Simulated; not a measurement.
# Amorphous Si2O: valence band and core levels, part 2 of 8

How wide do site differences make the core lines of amorphous Si2O?

DFT, PBE, plane-wave PAW, scalar-relativistic; PAW set soft_1.

So far: Starting point; Relaxing the atoms.

## Step 3: Dynamics at 3200 K

A short run with the thermostat set to 3200 K, starting from rest and too brief to equilibrate, lets the random network rearrange; the cutoff and mesh are cut down, since only a plausible structure is wanted. It starts from the last accepted geometry of the run before, which hadn't met its force target.

Input file input.yaml:

```yaml
crystal:
  lattice:
    - [9.1363297067, 0.0, 0.0]
    - [0.0, 9.1363297067, 0.0]
    - [0.0, 0.0, 9.1363297067]
  atoms:
    - { symbol: Si, position: [0.39382543, 0.30832436, 0.38447573] }
    - { symbol: Si, position: [0.31841835, 0.96840244, 0.7702789] }
    - { symbol: Si, position: [0.77806047, 0.37791226, 0.60194008] }
    - { symbol: Si, position: [-0.00995279, 0.0155407, 0.79353868] }
    - { symbol: Si, position: [0.81876347, -0.05407905, 0.21618977] }
    - { symbol: Si, position: [0.12500359, 0.08171837, 0.50719547] }
    - { symbol: Si, position: [0.75158376, 0.45152026, 0.16104071] }
    - { symbol: Si, position: [0.89516428, 0.12094901, 0.38838375] }
    - { symbol: Si, position: [0.89072103, 0.38179412, 0.36665938] }
    - { symbol: Si, position: [1.02784907, 0.26859528, 0.81626454] }
    - { symbol: Si, position: [0.40371978, 0.39736044, 0.92460006] }
    - { symbol: Si, position: [0.72667747, 0.80112236, 0.95778538] }
    - { symbol: Si, position: [0.62737119, 0.67816729, 0.619755] }
    - { symbol: Si, position: [0.95018999, 0.72100299, 0.36203214] }
    - { symbol: Si, position: [0.29090413, 0.81126111, 0.98702535] }
    - { symbol: Si, position: [0.98344492, 0.85934804, 0.00945993] }
    - { symbol: Si, position: [0.17125663, 0.84754636, 0.25131525] }
    - { symbol: Si, position: [0.19734369, 0.37333416, 0.09340655] }
    - { symbol: Si, position: [0.00054354, 0.53367919, 0.17554434] }
    - { symbol: Si, position: [1.10392776, 0.63738385, 0.92792196] }
    - { symbol: Si, position: [0.7333945, 1.01232478, 0.80381272] }
    - { symbol: Si, position: [0.61373836, 0.69215179, 0.18197493] }
    - { symbol: Si, position: [0.49230524, 0.64478595, 0.92867139] }
    - { symbol: Si, position: [0.1671981, 0.64214988, 0.51564503] }
    - { symbol: Si, position: [0.67048949, 0.21635428, 1.05563244] }
    - { symbol: Si, position: [0.21608557, 0.31658818, 0.64740844] }
    - { symbol: Si, position: [0.67041265, 0.15707982, 0.52139274] }
    - { symbol: Si, position: [0.36005673, 0.72527232, 0.69961311] }
    - { symbol: O, position: [0.16132036, 0.46648864, 0.55755628] }
    - { symbol: O, position: [0.07461278, 0.2733995, -0.00299157] }
    - { symbol: O, position: [0.10959357, -0.04085984, 0.65537313] }
    - { symbol: O, position: [0.75601792, 0.16345721, 0.9048546] }
    - { symbol: O, position: [0.20298983, -0.01576399, 0.37300241] }
    - { symbol: O, position: [0.28566559, 0.28844734, 0.23421539] }
    - { symbol: O, position: [0.88548359, 0.36717797, 0.74962695] }
    - { symbol: O, position: [0.66284484, 0.67363987, 0.82715743] }
    - { symbol: O, position: [0.67767946, 0.06278987, 0.15539862] }
    - { symbol: O, position: [0.51975127, 0.17635101, 0.41650949] }
    - { symbol: O, position: [0.36237287, 0.35471476, 0.75162316] }
    - { symbol: O, position: [0.62618318, 1.04471, 0.66039418] }
    - { symbol: O, position: [0.50773627, 0.26390411, 0.99162654] }
    - { symbol: O, position: [0.64562392, 0.49512399, 0.62249166] }
kpoints:
  mp_grid: { grid: [1, 1, 1] }
scf:
  occupations: { method: fermi_dirac, width: 0.1 }
  n_extra_bands: 27
hamiltonian:
  xc: pbe
  pseudopotentials: { kind: paw, paw: { folder: soft_1 } }
output:
  forces: true
basis:
  ecutwfc: 320
md:
  timestep: 1.5
  n_steps: 495
  ensemble: nvt_langevin
  temperature: 3200
  seed: 2
```

On the command line:

```
$ dft run input.yaml --threads 8 --pin off --max-ram 23552MiB --backend cpu --events-out ev --progress --plain --runs-dir out
```

Numbers of over 12 decimals in the logs are rounded to 6 here.

Log:

```text
Warning: md: disabling space-group detection — thermal motion breaks the input geometry's symmetry, so no spatial operation reduces the k-mesh or symmetrises the density; time reversal is kept, so that k and −k are solved as one point where they differ and the mesh holds both, and exact exchange and, on two spinor components, a DFT+U term hold to it where the run has them: on two components no moment then forms, and  [...]
[...]
Crystal: 42 atoms, lattice volume = 762.632 Å³
Basis set: ecut = 320 eV, 9843 PW (Γ), exchange–correlation on 108×108×108 points (8 copies of the dense FFT grid, shifted against one another)
Bands: 125, of which v1, the nominal top of the filled ones, is band 98 counted from 1 (97 counted from 0)
Symmetry: 1 space group operations
k-points: 1
[...]
SCF iter   1: F=—  HF=-25753.084947 eV  |F-HF|=—  |Δ(HF+E_count)|=         —  Δρ=4.90e-2  dr2=4.32e1  ethr=3.10e-3  ⟨swp⟩=9.0  Hψ=668  notcnv=0  defer=3
[...]
SCF iter  13: F=-25743.994493 eV  HF=-25743.994493 eV  |F-HF|=1.84e-8  |Δ(HF+E_count)|=   1.29e-7  Δρ=1.47e-6  dr2=3.55e-8  ethr=2.14e-11  ⟨swp⟩=3.0  Hψ=534  notcnv=0
SCF 1 converged in 13 iterations: F = -25743.994493 eV  dr2 = 3.55e-8
[...]
md step     0: t =     0.00 fs  T =     0.0 K  F+E_penalty+E_count = -25743.99449301 eV  E_kin = 0.000000 eV  (13 SCF iters)
[...]
SCF iter   8: F=-25743.991949 eV  HF=-25743.991949 eV  |F-HF|=2.23e-9  |Δ(HF+E_count)|=   9.38e-9  Δρ=5.66e-7  dr2=5.19e-9  ethr=2.14e-11  ⟨swp⟩=4.0  Hψ=396  notcnv=0
SCF 2 converged in 8 iterations: F = -25743.991949 eV  dr2 = 5.19e-9
md step     1: t =     1.50 fs  T =   110.9 K  F+E_penalty+E_count = -25743.99194949 eV  E_kin = 0.601962 eV  (8 SCF iters)
[...]
SCF iter   8: F=-25743.971544 eV  HF=-25743.971544 eV  |F-HF|=1.44e-8  |Δ(HF+E_count)|=   4.48e-8  Δρ=1.30e-6  dr2=2.09e-8  ethr=2.14e-11  ⟨swp⟩=4.0  Hψ=408  notcnv=0
SCF 3 converged in 8 iterations: F = -25743.971544 eV  dr2 = 2.09e-8
md step     2: t =     3.00 fs  T =   225.7 K  F+E_penalty+E_count = -25743.97154416 eV  E_kin = 1.225536 eV  (8 SCF iters)
[... from here on, the SCF cycles and remarks between the steps are left out ...]
md step     3: t =     4.50 fs  T =   327.8 K  F+E_penalty+E_count = -25743.91442151 eV  E_kin = 1.779517 eV  (8 SCF iters)
md step     4: t =     6.00 fs  T =   370.8 K  F+E_penalty+E_count = -25743.81263340 eV  E_kin = 2.013070 eV  (8 SCF iters)
md step     5: t =     7.50 fs  T =   410.1 K  F+E_penalty+E_count = -25743.68668227 eV  E_kin = 2.226643 eV  (8 SCF iters)
md step     6: t =     9.00 fs  T =   458.5 K  F+E_penalty+E_count = -25743.55299167 eV  E_kin = 2.489268 eV  (7 SCF iters)
md step     7: t =    10.50 fs  T =   522.0 K  F+E_penalty+E_count = -25743.40509504 eV  E_kin = 2.833965 eV  (7 SCF iters)
md step     8: t =    12.00 fs  T =   605.3 K  F+E_penalty+E_count = -25743.23807060 eV  E_kin = 3.286024 eV  (7 SCF iters)
md step     9: t =    13.50 fs  T =   701.6 K  F+E_penalty+E_count = -25743.05222037 eV  E_kin = 3.809161 eV  (7 SCF iters)
md step    10: t =    15.00 fs  T =   779.7 K  F+E_penalty+E_count = -25742.86614762 eV  E_kin = 4.232965 eV  (9 SCF iters)
md step    11: t =    16.50 fs  T =   834.5 K  F+E_penalty+E_count = -25742.70162877 eV  E_kin = 4.530557 eV  (8 SCF iters)
md step    12: t =    18.00 fs  T =   851.2 K  F+E_penalty+E_count = -25742.52471558 eV  E_kin = 4.621197 eV  (7 SCF iters)
md step    13: t =    19.50 fs  T =   936.8 K  F+E_penalty+E_count = -25742.31044098 eV  E_kin = 5.085782 eV  (8 SCF iters)
md step    14: t =    21.00 fs  T =   914.1 K  F+E_penalty+E_count = -25742.06270734 eV  E_kin = 4.962542 eV  (8 SCF iters)
md step    15: t =    22.50 fs  T =   895.3 K  F+E_penalty+E_count = -25741.80600083 eV  E_kin = 4.860508 eV  (8 SCF iters)
md step    16: t =    24.00 fs  T =  1020.0 K  F+E_penalty+E_count = -25741.55855588 eV  E_kin = 5.537276 eV  (7 SCF iters)
md step    17: t =    25.50 fs  T =  1043.2 K  F+E_penalty+E_count = -25741.32987541 eV  E_kin = 5.663490 eV  (8 SCF iters)
md step    18: t =    27.00 fs  T =   959.4 K  F+E_penalty+E_count = -25741.13360358 eV  E_kin = 5.208422 eV  (7 SCF iters)
md step    19: t =    28.50 fs  T =   950.3 K  F+E_penalty+E_count = -25740.97030927 eV  E_kin = 5.158945 eV  (8 SCF iters)
md step    20: t =    30.00 fs  T =   995.5 K  F+E_penalty+E_count = -25740.79909576 eV  E_kin = 5.404654 eV  (9 SCF iters)
md step    21: t =    31.50 fs  T =  1009.4 K  F+E_penalty+E_count = -25740.58727028 eV  E_kin = 5.480031 eV  (7 SCF iters)
md step    22: t =    33.00 fs  T =  1065.9 K  F+E_penalty+E_count = -25740.35659329 eV  E_kin = 5.786865 eV  (8 SCF iters)
md step    23: t =    34.50 fs  T =  1134.7 K  F+E_penalty+E_count = -25740.10096437 eV  E_kin = 6.160014 eV  (7 SCF iters)
md step    24: t =    36.00 fs  T =  1213.3 K  F+E_penalty+E_count = -25739.81730769 eV  E_kin = 6.586937 eV  (7 SCF iters)
md step    25: t =    37.50 fs  T =  1214.2 K  F+E_penalty+E_count = -25739.55772339 eV  E_kin = 6.591709 eV  (7 SCF iters)
md step    26: t =    39.00 fs  T =  1220.0 K  F+E_penalty+E_count = -25739.34325243 eV  E_kin = 6.623219 eV  (7 SCF iters)
md step    27: t =    40.50 fs  T =  1167.3 K  F+E_penalty+E_count = -25739.10727270 eV  E_kin = 6.337132 eV  (7 SCF iters)
md step    28: t =    42.00 fs  T =  1147.1 K  F+E_penalty+E_count = -25738.86709506 eV  E_kin = 6.227681 eV  (8 SCF iters)
md step    29: t =    43.50 fs  T =  1124.8 K  F+E_penalty+E_count = -25738.71585003 eV  E_kin = 6.106240 eV  (7 SCF iters)
md step    30: t =    45.00 fs  T =  1210.9 K  F+E_penalty+E_count = -25738.62242939 eV  E_kin = 6.573794 eV  (8 SCF iters)
md step    31: t =    46.50 fs  T =  1263.9 K  F+E_penalty+E_count = -25738.53670670 eV  E_kin = 6.861534 eV  (7 SCF iters)
md step    32: t =    48.00 fs  T =  1337.1 K  F+E_penalty+E_count = -25738.46088296 eV  E_kin = 7.258752 eV  (7 SCF iters)
md step    33: t =    49.50 fs  T =  1471.6 K  F+E_penalty+E_count = -25738.39090890 eV  E_kin = 7.989467 eV  (7 SCF iters)
md step    34: t =    51.00 fs  T =  1377.2 K  F+E_penalty+E_count = -25738.29476523 eV  E_kin = 7.476460 eV  (7 SCF iters)
md step    35: t =    52.50 fs  T =  1491.9 K  F+E_penalty+E_count = -25738.16049717 eV  E_kin = 8.099582 eV  (7 SCF iters)
md step    36: t =    54.00 fs  T =  1506.4 K  F+E_penalty+E_count = -25737.99130281 eV  E_kin = 8.177998 eV  (7 SCF iters)
md step    37: t =    55.50 fs  T =  1451.7 K  F+E_penalty+E_count = -25737.80978288 eV  E_kin = 7.881361 eV  (7 SCF iters)
md step    38: t =    57.00 fs  T =  1567.1 K  F+E_penalty+E_count = -25737.63162930 eV  E_kin = 8.507770 eV  (7 SCF iters)
md step    39: t =    58.50 fs  T =  1577.8 K  F+E_penalty+E_count = -25737.48551003 eV  E_kin = 8.565758 eV  (7 SCF iters)
[...]
md step    61: t =    91.50 fs  T =  1534.5 K  F+E_penalty+E_count = -25734.53348337 eV  E_kin = 8.330549 eV  (7 SCF iters)
md step    62: t =    93.00 fs  T =  1556.4 K  F+E_penalty+E_count = -25734.32300310 eV  E_kin = 8.449678 eV  (7 SCF iters)
md step    63: t =    94.50 fs  T =  1627.7 K  F+E_penalty+E_count = -25734.10665464 eV  E_kin = 8.836601 eV  (7 SCF iters)
md step    64: t =    96.00 fs  T =  1697.7 K  F+E_penalty+E_count = -25733.92642767 eV  E_kin = 9.216730 eV  (7 SCF iters)
md step    65: t =    97.50 fs  T =  1648.7 K  F+E_penalty+E_count = -25733.84264599 eV  E_kin = 8.950467 eV  (7 SCF iters)
md step    66: t =    99.00 fs  T =  1735.0 K  F+E_penalty+E_count = -25733.86531561 eV  E_kin = 9.419276 eV  (7 SCF iters)
md step    67: t =   100.50 fs  T =  1739.1 K  F+E_penalty+E_count = -25733.95972953 eV  E_kin = 9.441636 eV  (7 SCF iters)
md step    68: t =   102.00 fs  T =  1800.0 K  F+E_penalty+E_count = -25734.19683121 eV  E_kin = 9.771891 eV  (8 SCF iters)
md step    69: t =   103.50 fs  T =  1860.0 K  F+E_penalty+E_count = -25734.51045438 eV  E_kin = 10.097690 eV  (7 SCF iters)
md step    70: t =   105.00 fs  T =  1801.5 K  F+E_penalty+E_count = -25734.71463900 eV  E_kin = 9.780460 eV  (9 SCF iters)
md step    71: t =   106.50 fs  T =  1916.7 K  F+E_penalty+E_count = -25734.75179046 eV  E_kin = 10.405844 eV  (8 SCF iters)
SCF iter   1: F=—  HF=-25734.585878 eV  |F-HF|=—  |Δ(HF+E_count)|=         —  Δρ=5.25e-4  dr2=1.73e-3  ethr=1.04e-5  ⟨swp⟩=6.0  Hψ=384  notcnv=0  defer=2
[...]
SCF iter   7: F=-25734.586945 eV  HF=-25734.586945 eV  |F-HF|=4.14e-9  |Δ(HF+E_count)|=   2.69e-9  Δρ=6.83e-7  dr2=6.85e-9  ethr=2.14e-11  ⟨swp⟩=4.0  Hψ=410  notcnv=0
SCF 73 converged in 7 iterations: F = -25734.586945 eV  dr2 = 6.85e-9
md step    72: t =   108.00 fs  T =  1804.1 K  F+E_penalty+E_count = -25734.58694544 eV  E_kin = 9.794318 eV  (7 SCF iters)
SCF iter   1: F=—  HF=-25734.273611 eV  |F-HF|=—  |Δ(HF+E_count)|=         —  Δρ=5.87e-4  dr2=2.11e-3  ethr=8.80e-6  ⟨swp⟩=3.0  Hψ=384  notcnv=0  defer=2
[...]
SCF iter   3: F=—  HF=-25734.273154 eV  |F-HF|=—  |Δ(HF+E_count)|=   2.47e-4  Δρ=4.73e-5  dr2=2.08e-5  ethr=5.12e-7  ⟨swp⟩=2.0  Hψ=221  notcn
```

Elapsed: 6.5 min, on 8 threads of Arm Neoverse V2, shared host; peak memory 0.56 GiB; 43 min of CPU time.

The column dr2 measures how far the density is from self-consistency, as an energy; F and HF (Harris–Foulkes) agree once it is small.

Rows from the run:

| time (fs) | T (K) | potential (meV/atom) |
| --- | --- | --- |
| 0.0 | 0 | 0.0 |
| 49.5 | 1472 | 133.4 |
| 99.0 | 1735 | 241.2 |
| 148.5 | 2055 | 271.0 |
| 198.0 | 2869 | 326.7 |
| 247.5 | 2539 | 433.6 |
| 297.0 | 2710 | 533.6 |
| 346.5 | 3053 | 493.3 |
| 396.0 | 2555 | 535.3 |
| 445.5 | 3361 | 484.0 |
| 495.0 | 3690 | 390.6 |
| 544.5 | 2613 | 440.5 |
| 594.0 | 2369 | 543.1 |
| 643.5 | 3797 | 534.2 |
| 693.0 | 3611 | 537.6 |
| 742.5 | 4438 | 555.8 |

Mean square displacement at the end: Si 4.3 Å², O 4.4 Å².

From the last frames. The pair distribution g(r) by r; read off at these points:

| r (Å) | Si–Si | Si–O | O–O |
| --- | --- | --- | --- |
| 0.04 | 0 | 0 | 0 |
| 0.19 | 0 | 0 | 0 |
| 0.34 | 0 | 0 | 0 |
| 0.49 | 0 | 0 | 0 |
| 0.71 | 0 | 0 | 0 |
| 0.86 | 0 | 0 | 0 |
| 1.01 | 0 | 0 | 0 |
| 1.16 | 0 | 0 | 0 |
| 1.31 | 0 | 0 | 0 |
| 1.46 | 0 | 0.362 | 0 |
| 1.61 | 0 | 3.67 | 0 |
| 1.76 | 0 | 3.41 | 0 |
| 1.99 | 0 | 0.457 | 0 |
| 2.14 | 0.678 | 0.339 | 0 |
| 2.29 | 1.04 | 0.197 | 0.592 |
| 2.44 | 1.09 | 0.391 | 1.04 |
| 2.59 | 1.50 | 0.308 | 1.70 |
| 2.66 | 1.82 | 0.874 | 2.33 |
| 2.74 | 1.34 | 0.723 | 0.689 |
| 2.81 | 2.48 | 0.587 | 0.913 |
| 2.89 | 2.48 | 0.681 | 2.48 |
| 3.11 | 0.959 | 0.799 | 0.426 |
| 3.26 | 1.16 | 1.55 | 0.776 |
| 3.34 | 1.41 | 0.741 | 0.556 |
| 3.41 | 1.20 | 0.931 | 0.620 |
| 3.56 | 0.651 | 0.712 | 2.11 |
| 3.71 | 0.505 | 1.03 | 0.674 |
| 3.86 | 1.00 | 0.951 | 0.623 |
| 4.01 | 0.753 | 1.28 | 0.385 |
| 4.24 | 0.718 | 1.44 | 0.517 |
| 4.39 | 0.938 | 0.965 | 0.965 |
| 4.54 | 0.902 | 0.764 | 1.10 |
| 4.69 | 0.892 | 0.975 | 0.658 |
| 4.76 | 1.40 | 0.956 | 0.455 |
| 4.84 | 0.970 | 0.772 | 1.37 |
| 4.99 | 1.05 | 1.18 | 0.913 |
| 5.14 | 1.06 | 1.34 | 1.33 |
| 5.29 | 1.05 | 1.02 | 1.11 |
| 5.51 | 0.696 | 1.10 | 1.05 |
| 5.66 | 1.16 | 0.724 | 1.13 |
| 5.81 | 1.40 | 0.871 | 0.550 |
| 5.96 | 0.958 | 1.10 | 0.639 |

Beyond half the shortest lattice vector, 4.6 Å, g(r) counts periodic images.

This step gave:

| Item | Value |
| --- | --- |
| free energy | -25720.6498 eV |
| energy at zero smearing | -25720.3881 eV |
| smearing term TS | 0.5234 eV |
| Fermi energy | 5.101 eV |
| symmetry operations | 1 |

(Continued in part 3 of 8.)

[Logs are printed without paths, hosts, clocks, repeated set-up lines and the standing remarks that a program may print on its own settings, such as how far it seeks lower states.]

[Hosts, paths, dates, database ids (printed as entryN), source tags and the programs' standing remarks are cut or masked in the printed files.]

[Maps of the electrostatic potential energy from the program leave out the sawtooth potential of an applied field or a dipole correction, so their vacuum need not be flat; work functions include it.]
